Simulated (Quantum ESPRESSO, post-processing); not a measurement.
# 1T-HfS2, 1 layer, rectangular cell, stepped through strain along the second axis, part 7 of 7

Aim: how the results for 1T-HfS2, 1 layer, rectangular cell change with strain along the second axis.

Quantum ESPRESSO 7.5; plane-wave DFT, PBE, GBRV ultrasoft pseudopotentials.

So far. Step 9 (Relaxing the ions, 3 %): The relaxation lowers the energy by 3 meV an atom.

### Step 11. Relaxing the ions, 4 %

The input, m8.relax.in:

```
&control
  prefix = 'm8.relax'
  outdir = './out'
  pseudo_dir = './pseudo'
  nstep = 40
  forc_conv_thr = 0.0003
  calculation = 'relax'
  tstress = .true.
/
&system
  ibrav = 0
  nat = 6
  ntyp = 2
  ecutwfc = 50
  ecutrho = 250
  occupations = 'smearing'
  smearing = 'fd'
  degauss = 0.002
/
&electrons
  conv_thr = 1e-09
  mixing_beta = 0.4
  electron_maxstep = 120
  mixing_mode = 'plain'
/
&ions
/
ATOMIC_SPECIES
  S   32.0600  s_pbe_v1.4.uspp.F.UPF
  Hf  178.4900  hf_pbe_v1.uspp.F.UPF
CELL_PARAMETERS angstrom
  3.65470642900000 0.00000000000000 0.00000000000000
  0.00000000000000 6.58065686200000 0.00000000000000
  0.00000000000000 0.00000000000000 18.21215919100000
ATOMIC_POSITIONS crystal
  S   0.500000000000 0.166642535900 0.420767098700
  S   0.000000000000 0.666642506000 0.420767099700
  Hf  0.000000000000 0.000000000000 0.500000000000
  Hf  0.500000000000 0.500000000000 0.500000000000
  S   0.000000000000 0.333357493900 0.579232900300
  S   0.500000000000 0.833357464000 0.579232901300
K_POINTS automatic
  8 4 1 0 0 0
```

The run is started by

```
> OMP_NUM_THREADS=1 mpirun -n 4 pw.x -nk 2 -in m8.relax.in > m8.relax.out
```

The log of the run:

```text
[banner, memory and clock lines left out]
Program PWSCF v.7.5 starts
[...]
Message from routine setup:
[...]
number of electrons       =        48.00
     number of Kohn-Sham states=           29
     kinetic-energy cutoff     =      50.0000  Ry
     charge density cutoff     =     250.0000  Ry
[...]
number of k points=    15  Fermi-Dirac smearing, width (Ry)=  0.0020
[...]
Dense  grid:   197353 G-vectors     FFT dimensions: (  36,  64, 180)
[...]
negative rho (up, down):  2.259E-01 0.000E+00
     Starting wfcs are   42 randomized atomic wfcs
[...]
negative rho (up, down):  2.193E-01 0.000E+00
[...]
estimated scf accuracy    <       2.26871425 Ry
[...]
negative rho (up, down):  2.188E-01 0.000E+00
[...]
estimated scf accuracy    <       0.43781116 Ry
[...]
negative rho (up, down):  2.205E-01 0.000E+00
[...]
estimated scf accuracy    <       0.04543027 Ry
[...]
negative rho (up, down):  2.222E-01 0.000E+00
[...]
estimated scf accuracy    <       0.01865348 Ry
[...]
negative rho (up, down):  2.223E-01 0.000E+00
[...]
estimated scf accuracy    <       0.01464770 Ry
[...]
negative rho (up, down):  2.230E-01 0.000E+00
[...]
estimated scf accuracy    <       0.00047600 Ry
[...]
negative rho (up, down):  2.232E-01 0.000E+00
[...]
estimated scf accuracy    <       0.00023141 Ry
[...]
negative rho (up, down):  2.231E-01 0.000E+00
[...]
estimated scf accuracy    <       0.00000802 Ry
[...]
negative rho (up, down):  2.231E-01 0.000E+00
[...]
estimated scf accuracy    <       0.00000121 Ry
[...]
negative rho (up, down):  2.231E-01 0.000E+00
[...]
estimated scf accuracy    <       0.00000053 Ry
[...]
negative rho (up, down):  2.231E-01 0.000E+00
[...]
estimated scf accuracy    <       0.00000045 Ry
[...]
negative rho (up, down):  2.231E-01 0.000E+00
[...]
estimated scf accuracy    <          5.9E-09 Ry
[...]
negative rho (up, down):  2.231E-01 0.000E+00
[...]
the Fermi energy is    -1.5513 ev
!    total energy              =    -415.01428490 Ry
     estimated scf accuracy    <          9.9E-11 Ry
     smearing contrib. (-TS)   =      -0.00000000 Ry
     internal energy E=F+TS    =    -415.01428490 Ry
[...]
one-electron contribution =   -1231.20060163 Ry
     hartree contribution      =     614.53641383 Ry
     xc contribution           =    -185.07903444 Ry
     ewald contribution        =     386.72893734 Ry
     convergence has been achieved in  13 iterations
     negative rho (up, down):  2.231E-01 0.000E+00
[...]
Total force =     0.028215     Total SCF correction =     0.000014
[...]
negative rho (up, down):  2.231E-01 0.000E+00
[...]
negative rho (up, down):  2.231E-01 0.000E+00
[...]
negative rho (up, down):  2.231E-01 0.000E+00
[...]
estimated scf accuracy    <       0.00004985 Ry
[...]
negative rho (up, down):  2.231E-01 0.000E+00
[...]
estimated scf accuracy    <       0.00000679 Ry
[...]
negative rho (up, down):  2.231E-01 0.000E+00
[...]
estimated scf accuracy    <       0.00000107 Ry
[...]
negative rho (up, down):  2.231E-01 0.000E+00
[...]
estimated scf accuracy    <       0.00000070 Ry
[...]
negative rho (up, down):  2.231E-01 0.000E+00
[...]
estimated scf accuracy    <       0.00000010 Ry
[...]
negative rho (up, down):  2.231E-01 0.000E+00
[...]
estimated scf accuracy    <          1.5E-09 Ry
[...]
negative rho (up, down):  2.231E-01 0.000E+00
[...]
estimated scf accuracy    <          1.2E-09 Ry
[...]
negative rho (up, down):  2.231E-01 0.000E+00
[...]
the Fermi energy is    -1.5539 ev
!    total energy              =    -415.01499843 Ry
     estimated scf accuracy    <          1.0E-10 Ry
     smearing contrib. (-TS)   =      -0.00000000 Ry
     internal energy E=F+TS    =    -415.01499843 Ry
[...]
one-electron contribution =   -1233.56988235 Ry
     hartree contribution      =     615.72996525 Ry
     xc contribution           =    -185.09534146 Ry
     ewald contribution        =     387.92026014 Ry
     convergence has been achieved in   8 iterations
     negative rho (up, down):  2.231E-01 0.000E+00
[...]
Total force =     0.022374     Total SCF correction =     0.000021
[...]
negative rho (up, down):  2.231E-01 0.000E+00
[...]
negative rho (up, down):  2.231E-01 0.000E+00
[...]
negative rho (up, down):  2.231E-01 0.000E+00
[...]
estimated scf accuracy    <       0.00006108 Ry
[...]
negative rho (up, down):  2.231E-01 0.000E+00
[...]
estimated scf accuracy    <       0.00000825 Ry
[...]
negative rho (up, down):  2.231E-01 0.000E+00
[...]
estimated scf accuracy    <       0.00000130 Ry
[...]
negative rho (up, down):  2.231E-01 0.000E+00
[...]
estimated scf accuracy    <       0.00000081 Ry
[...]
negative rho (up, down):  2.231E-01 0.000E+00
[...]
estimated scf accuracy    <       0.00000014 Ry
[...]
negative rho (up, down):  2.231E-01 0.000E+00
[...]
estimated scf accuracy    <          1.8E-09 Ry
[...]
negative rho (up, down):  2.231E-01 0.000E+00
[...]
estimated scf accuracy    <          1.3E-09 Ry
[...]
negative rho (up, down):  2.231E-01 0.000E+00
[...]
estimated scf accuracy    <          1.9E-10 Ry
[...]
negative rho (up, down):  2.231E-01 0.000E+00
[...]
the Fermi energy is    -1.5566 ev
!    total energy              =    -415.01559326 Ry
     estimated scf accuracy    <          1.3E-11 Ry
     smearing contrib. (-TS)   =      -0.00000000 Ry
     internal energy E=F+TS    =    -415.01559326 Ry
[...]
one-electron contribution =   -1236.14899410 Ry
     hartree contribution      =     617.02952186 Ry
     xc contribution           =    -185.11313071 Ry
     ewald contribution        =     389.21700969 Ry
     convergence has been achieved in   9 iterations
     negative rho (up, down):  2.231E-01 0.000E+00
[...]
Total force =     0.015980     Total SCF correction =     0.000008
[...]
negative rho (up, down):  2.231E-01 0.000E+00
[...]
negative rho (up, down):  2.231E-01 0.000E+00
[...]
negative rho (up, down):  2.231E-01 0.000E+00
[...]
estimated scf accuracy    <       0.00015016 Ry
[...]
negative rho (up, down):  2.231E-01 0.000E+00
[...]
estimated scf accuracy    <       0.00002780 Ry
[...]
negative rho (up, down):  2.230E-01 0.000E+00
[...]
estimated scf accuracy    <       0.00000350 Ry
[...]
negative rho (up, down):  2.230E-01 0.000E+00
[...]
negative rho (up, down):  2.230E-01 0.000E+00
[...]
estimated scf accuracy    <          3.0E-09 Ry
[...]
negative rho (up, down):  2.230E-01 0.000E+00
[...]
estimated scf accuracy    <          3.2E-09 Ry
[...]
negative rho (up, down):  2.230E-01 0.000E+00
[...]
estimated scf accuracy    <          2.4E-10 Ry
[...]
negative rho (up, down):  2.230E-01 0.000E+00
[...]
estimated scf accuracy    <          1.4E-10 Ry
[...]
negative rho (up, down):  2.230E-01 0.000E+00
[...]
the Fermi energy is    -1.5614 ev
!    total energy              =    -415.01621845 Ry
     estimated scf accuracy    <          6.9E-12 Ry
     smearing contrib. (-TS)   =      -0.00000000 Ry
     internal energy E=F+TS    =    -415.01621845 Ry
[...]
one-electron contribution =   -1242.44891026 Ry
     hartree contribution      =     620.20443002 Ry
     xc contribution           =    -185.15673848 Ry
     ewald contribution        =     392.38500026 Ry
     convergence has been achieved in  10 iterations
     negative rho (up, down):  2.230E-01 0.000E+00
[...]
Total force =     0.002405     Total SCF correction =     0.000005
[...]
negative rho (up, down):  2.230E-01 0.000E+00
[...]
negative rho (up, down):  2.230E-01 0.000E+00
[...]
negative rho (up, down):  2.230E-01 0.000E+00
[...]
estimated scf accuracy    <       0.00000043 Ry
[...]
negative rho (up, down):  2.230E-01 0.000E+00
[...]
estimated scf accuracy    <       0.00000006 Ry
[...]
negative rho (up, down):  2.230E-01 0.000E+00
[...]
estimated scf accuracy    <          6.0E-09 Ry
[...]
negative rho (up, down):  2.230E-01 0.000E+00
[...]
estimated scf accuracy    <          9.8E-10 Ry
[...]
negative rho (up, down):  2.230E-01 0.000E+00
[...]
estimated scf accuracy    <          3.2E-10 Ry
[...]
negative rho (up, down):  2.230E-01 0.000E+00
[...]
estimated scf accuracy    <          4.0E-11 Ry
[...]
negative rho (up, down):  2.230E-01 0.000E+00
[...]
estimated scf accuracy    <          2.1E-11 Ry
[...]
negative rho (up, down):  2.230E-01 0.000E+00
[...]
the Fermi energy is    -1.5608 ev
!    total energy              =    -415.01622385 Ry
     estimated scf accuracy    <          2.3E-12 Ry
     smearing contrib. (-TS)   =      -0.00000000 Ry
     internal energy E=F+TS    =    -415.01622385 Ry
[...]
one-electron contribution =   -1242.44874015 Ry
     hartree contribution      =     620.20424611 Ry
     xc contribution           =    -185.15667025 Ry
     ewald contribution        =     392.38494043 Ry
     convergence has been achieved in   8 iterations
     negative rho (up, down):  2.230E-01 0.000E+00
[...]
Total force =     0.002043     Total SCF correction =     0.000003
[...]
negative rho (up, down):  2.230E-01 0.000E+00
[...]
WARNING: bfgs curvature condition failed, Theta= 0.963
[...]
negative rho (up, down):  2.230E-01 0.000E+00
[...]
negative rho (up, down):  2.230E-01 0.000E+00
[...]
estimated scf accuracy    <       0.00000054 Ry
[...]
negative rho (up, down):  2.230E-01 0.000E+00
[...]
estimated scf accuracy    <       0.00000008 Ry
[...]
negative rho (up, down):  2.230E-01 0.000E+00
[...]
estimated scf accuracy    <          9.7E-09 Ry
[...]
negative rho (up, down):  2.230E-01 0.000E+00
[...]
estimated scf accuracy    <          2.9E-09 Ry
[...]
negative rho (up, down):  2.230E-01 0.000E+00
[...]
estimated scf accuracy    <          7.4E-10 Ry
[...]
negative rho (up, down):  2.230E-01 0.000E+00
[...]
estimated scf accuracy    <          1.1E-10 Ry
[...]
negative rho (up, down):  2.230E-01 0.000E+00
[...]
estimated scf accuracy    <          1.4E-10 Ry
[...]
negative rho (up, down):  2.230E-01 0.000E+00
[...]
the Fermi energy is    -1.5600 ev
!    total energy              =    -415.01622900 Ry
     estimated scf accuracy    <          3.4E-12 Ry
     smearing contrib. (-TS)   =      -0.00000000 Ry
     internal energy E=F+TS    =    -415.01622900 Ry
[...]
one-electron contribution =   -1242.39484980 Ry
     hartree contribution      =     620.17698218 Ry
     xc contribution           =    -185.15621828 Ry
     ewald contribution        =     392.35785689 Ry
     convergence has been achieved in   8 iterations
     negative rho (up, down):  2.230E-01 0.000E+00
[...]
Total force =     0.001597     Total SCF correction =     0.000003
[...]
negative rho (up, down):  2.230E-01 0.000E+00
[...]
negative rho (up, down):  2.230E-01 0.000E+00
[...]
negative rho (up, down):  2.230E-01 0.000E+00
[...]
estimated scf accuracy    <       0.00000122 Ry
[...]
negative rho (up, down):  2.230E-01 0.000E+00
[...]
estimated scf accuracy    <       0.00000018 Ry
[...]
negative rho (up, down):  2.230E-01 0.000E+00
[...]
estimated scf accuracy    <       0.00000002 Ry
[...]
negative rho (up, down):  2.230E-01 0.000E+00
[...]
estimated scf accuracy    <          6.2E-09 Ry
[...]
negative rho (up, down):  2.230E-01 0.000E+00
[...]
estimated scf accuracy    <          1.1E-09 Ry
[...]
negative rho (up, down):  2.230E-01 0.000E+00
[...]
estimated scf accuracy    <          1.7E-10 Ry
[...]
negative rho (up, down):  2.230E-01 0.000E+00
[...]
estimated scf accuracy    <          2.6E-10 Ry
[...]
negative rho (up, down):  2.230E-01 0.000E+00
[...]
estimated scf accuracy    <          1.5E-11 Ry
[...]
negative rho (up, down):  2.230E-01 0.000E+00
[...]
the Fermi energy is    -1.5589 ev
!    total energy              =    -415.01623436 Ry
     estimated scf accuracy    <          1.5E-12 Ry
     smearing contrib. (-TS)   =      -0.00000000 Ry
     internal energy E=F+TS    =    -415.01623436 Ry
[...]
one-electron contribution =   -1242.30308704 Ry
     hartree contribution      =     620.13057517 Ry
     xc contribution           =    -185.15546552 Ry
     ewald contribution        =     392.31174303 Ry
     convergence has been achieved in   9 iterations
     negative rho (up, down):  2.230E-01 0.000E+00
[...]
Total force =     0.000921     Total SCF correction =     0.000002
[...]
negative rho (up, down):  2.230E-01 0.000E+00
[...]
negative rho (up, down):  2.230E-01 0.000E+00
[...]
negative rho (up, down):  2.230E-01 0.000E+00
[...]
estimated scf accuracy    <       0.00000226 Ry
[...]
negative rho (up, down):  2.230E-01 0.000E+00
[...]
estimated scf accuracy    <       0.00000033 Ry
[...]
negative rho (up, down):  2.230E-01 0.000E+00
[...]
estimated scf accuracy    <       0.00000004 Ry
[...]
negative rho (up, down):  2.230E-01 0.000E+00
[...]
estimated scf accuracy    <       0.00000001 Ry
[...]
negative rho (up, down):  2.230E-01 0.000E+00
[...]
estimated scf accuracy    <          1.9E-09 Ry
[...]
negative rho (up, down):  2.230E-01 0.000E+00
[...]
estimated scf accuracy    <          2.8E-10 Ry
[...]
negative rho (up, down):  2.230E-01 0.000E+00
[...]
estimated scf accuracy    <          4.1E-10 Ry
[...]
negative rho (up, down):  2.230E-01 0.000E+00
[...]
estimated scf accuracy    <          2.1E-11 Ry
[...]
negative rho (up, down):  2.230E-01 0.000E+00
[...]
the Fermi energy is    -1.5573 ev
!    total energy              =    -415.01623703 Ry
     estimated scf accuracy    <          4.9E-13 Ry
     smearing contrib. (-TS)   =      -0.00000000 Ry
     internal energy E=F+TS    =    -415.01623703 Ry
[...]
one-electron contribution =   -1242.17559101 Ry
     hartree contribution      =     620.06610754 Ry
     xc contribution           =    -185.15442720 Ry
     ewald contribution        =     392.24767363 Ry
     convergence has been achieved in   9 iterations
     negative rho (up, down):  2.230E-01 0.000E+00
[...]
Total force =     0.000003     Total SCF correction =     0.000001
[...]
negative rho (up, down):  2.230E-01 0.000E+00
[...]
```

Run time: 9.4 min. Hardware: 4 MPI ranks of Arm Neoverse V1, shared host; peak memory 1.8 GiB.

The steps of the relaxation:

| step | energy less that of the first step (eV) | largest force (eV/Å) |
| --- | --- | --- |
| 1 | 0.0000 | 0.3627 |
| 2 | -0.0097 | 0.2876 |
| 3 | -0.0178 | 0.2054 |
| 4 | -0.0249 | 0.0853 |
| 5 | -0.0263 | 0.0309 |
| 6 | -0.0264 | 0.0263 |
| 7 | -0.0265 | 0.0205 |
| 8 | -0.0265 | 0.0118 |
| 9 | -0.0266 | 0.0000 |

The atoms that moved most (Å):

| atom | dx | dy | dz | length |
| --- | --- | --- | --- | --- |
| S2 | 0.000 | 0.015 | 0.034 | 0.037 |
| S5 | 0.000 | -0.015 | -0.034 | 0.037 |
| S6 | 0.000 | -0.015 | -0.034 | 0.037 |
| S1 | 0.000 | 0.015 | 0.034 | 0.037 |

Final coordinates:

```xyz
6
Lattice="3.6547 0.0000 0.0000 0.0000 6.5807 0.0000 0.0000 0.0000 18.2122" Properties=species:S:1:pos:R:3
S     1.8274    1.1115    7.6969
S     0.0000    4.4018    7.6969
Hf    0.0000    0.0000    9.1061
Hf    1.8274    3.2903    9.1061
S     0.0000    2.1789   10.5153
S     1.8274    5.4692   10.5153
```

The relaxation lowers the energy by 4 meV an atom.

This step gave:

- free energy: -5646.5836 eV
- Fermi energy: -1.557 eV

### Step 12. Ground state, 4 %

The input, m8.scf.in:

```
&control
  prefix = 'm8.scf'
  outdir = './out'
  pseudo_dir = './pseudo'
  calculation = 'scf'
  tprnfor = .true.
/
&system
  ibrav = 0
  nat = 6
  ntyp = 2
  ecutwfc = 40
  ecutrho = 200
  occupations = 'smearing'
  smearing = 'fd'
  degauss = 0.002
  nbnd = 28
/
&electrons
  conv_thr = 1e-09
  mixing_beta = 0.4
  electron_maxstep = 120
  mixing_mode = 'plain'
/
ATOMIC_SPECIES
  S   32.0600  s_pbe_v1.4.uspp.F.UPF
  Hf  178.4900  hf_pbe_v1.uspp.F.UPF
CELL_PARAMETERS angstrom
  3.65470642900000 0.00000000000000 0.00000000000000
  0.00000000000000 6.58065686200000 0.00000000000000
  0.00000000000000 0.00000000000000 18.21215919100000
ATOMIC_POSITIONS crystal
  S   0.500000000000 0.168898262200 0.422622957700
  S   0.000000000000 0.668898279400 0.422622954400
  Hf  0.000000000000 0.000000000000 0.500000000000
  Hf  0.500000000000 0.500000000000 0.500000000000
  S   0.000000000000 0.331101720500 0.577377045600
  S   0.500000000000 0.831101737700 0.577377042300
K_POINTS automatic
  8 4 1 0 0 0
```

The run is started by

```
> OMP_NUM_THREADS=1 mpirun -n 4 pw.x -nk 2 -in m8.scf.in > m8.scf.out
```

The log of the run:

```text
[banner, memory and clock lines left out]
Program PWSCF v.7.5 starts
[...]
Message from routine setup:
[...]
number of electrons       =        48.00
     number of Kohn-Sham states=           28
     kinetic-energy cutoff     =      40.0000  Ry
     charge density cutoff     =     200.0000  Ry
[...]
number of k points=    15  Fermi-Dirac smearing, width (Ry)=  0.0020
[...]
Dense  grid:   141155 G-vectors     FFT dimensions: (  32,  60, 160)
[...]
negative rho (up, down):  2.349E-01 0.000E+00
     Starting wfcs are   42 randomized atomic wfcs
[...]
negative rho (up, down):  2.263E-01 0.000E+00
[...]
estimated scf accuracy    <       2.28102550 Ry
[...]
negative rho (up, down):  2.251E-01 0.000E+00
[...]
estimated scf accuracy    <       0.42289662 Ry
[...]
negative rho (up, down):  2.266E-01 0.000E+00
[...]
estimated scf accuracy    <       0.04194651 Ry
[...]
negative rho (up, down):  2.283E-01 0.000E+00
[...]
estimated scf accuracy    <       0.01761207 Ry
[...]
negative rho (up, down):  2.281E-01 0.000E+00
[...]
estimated scf accuracy    <       0.01329453 Ry
[...]
negative rho (up, down):  2.288E-01 0.000E+00
[...]
estimated scf accuracy    <       0.00039424 Ry
[...]
negative rho (up, down):  2.289E-01 0.000E+00
[...]
estimated scf accuracy    <       0.00038442 Ry
[...]
negative rho (up, down):  2.288E-01 0.000E+00
[...]
estimated scf accuracy    <       0.00001955 Ry
[...]
negative rho (up, down):  2.288E-01 0.000E+00
[...]
estimated scf accuracy    <       0.00000202 Ry
[...]
negative rho (up, down):  2.288E-01 0.000E+00
[...]
estimated scf accuracy    <       0.00000063 Ry
[...]
negative rho (up, down):  2.288E-01 0.000E+00
[...]
estimated scf accuracy    <       0.00000045 Ry
[...]
negative rho (up, down):  2.288E-01 0.000E+00
[...]
estimated scf accuracy    <       0.00000001 Ry
[...]
negative rho (up, down):  2.288E-01 0.000E+00
[...]
estimated scf accuracy    <          1.3E-09 Ry
[...]
negative rho (up, down):  2.288E-01 0.000E+00
[...]
the Fermi energy is    -1.4424 ev
!    total energy              =    -415.01507200 Ry
     estimated scf accuracy    <          2.3E-10 Ry
     smearing contrib. (-TS)   =      -0.00000000 Ry
     internal energy E=F+TS    =    -415.01507200 Ry
[...]
one-electron contribution =   -1242.14449122 Ry
     hartree contribution      =     620.04210076 Ry
     xc contribution           =    -185.16035514 Ry
     ewald contribution        =     392.24767360 Ry
     convergence has been achieved in  14 iterations
     negative rho (up, down):  2.288E-01 0.000E+00
[...]
Total force =     0.000106     Total SCF correction =     0.000027
[...]
```

Elapsed: 70 s, on 4 MPI ranks; peak memory 1.3 GiB.

Read from the output:

- free energy: -5646.5677 eV
- Fermi energy: -1.442 eV
- valence top, on the run's zero: -2.277 eV
- conduction bottom, on the run's zero: -0.8244 eV
- gap by band count: 1.453 eV

### Step 13. The series side by side

The series in one table, energies over the lowest:

| strain along the second axis | energy (eV) | gap along the path (eV) | upper vacuum level over the valence top of the mesh (eV) | lower vacuum level over that top (eV) |
| --- | --- | --- | --- | --- |
| -4 % | 0.0935 | 0.9628 | 6.169 | 6.169 |
| -3 % | 0.0512 | 1.067 | 6.241 | 6.241 |
| -2 % | 0.0217 | 1.166 | 6.312 | 6.312 |
| -1 % | 0.0050 | 1.263 | 6.381 | 6.381 |
| 0 % | 0.0000 | 1.354 | 6.446 | 6.446 |
| 1 % | 0.0067 | 1.385 | 6.457 | 6.457 |
| 2 % | 0.0245 | 1.409 | 6.463 | 6.463 |
| 3 % | 0.0530 | 1.433 | 6.468 | 6.468 |
| 4 % | 0.0911 | 1.453 | 6.47 | 6.47 |

### Step 14. By hand

A parabola through the energies within ±2 % has E = 57.69 eV × ε² +0.074 eV × ε; for the curvature, over A = 23.125 Å² this is 57.69 × 2/23.125 × 16.02 = 80 N/m.

### Step 15. Summary of results

| Quantity | Value |
| --- | --- |
| in-plane stiffness along the strain | 80 N/m |
| gap along the path, at -4 % and at 4 % | 0.96, 1.45 eV |
| upper vacuum level over the valence top of the mesh, at -4 % and at 4 % | 6.17, 6.47 eV |
| lower vacuum level over that top, at -4 % and at 4 % | 6.17, 6.47 eV |

In words: The series holds 9 members; in-plane stiffness along the strain: 80 N/m (PBE, GBRV ultrasoft). The energy is lowest near zero strain. From -4 % to 4 % the gap along the path rises from 0.96 to 1.45 eV. From -4 % to 4 % the upper vacuum level over the valence top of the mesh rises from 6.17 to 6.47 eV. From -4 % to 4 % the lower vacuum level over that top rises from 6.17 to 6.47 eV. Semilocal gaps are too small; the 1×1 cell can't ripple over many cells under compression as a free sheet would. No spin-orbit coupling.

[Logs are printed without paths, hosts, clocks, repeated set-up lines and the standing remarks that a program may print on its own settings, such as how far it seeks lower states.]

[Hosts, paths, dates, database ids (printed as entryN), source tags and the programs' standing remarks are cut or masked in the printed files.]

[Maps of the electrostatic potential energy from the unnamed code leave out the sawtooth potential of an applied field or a dipole correction, so their vacuum need not be flat; planar profiles and work functions include it.]
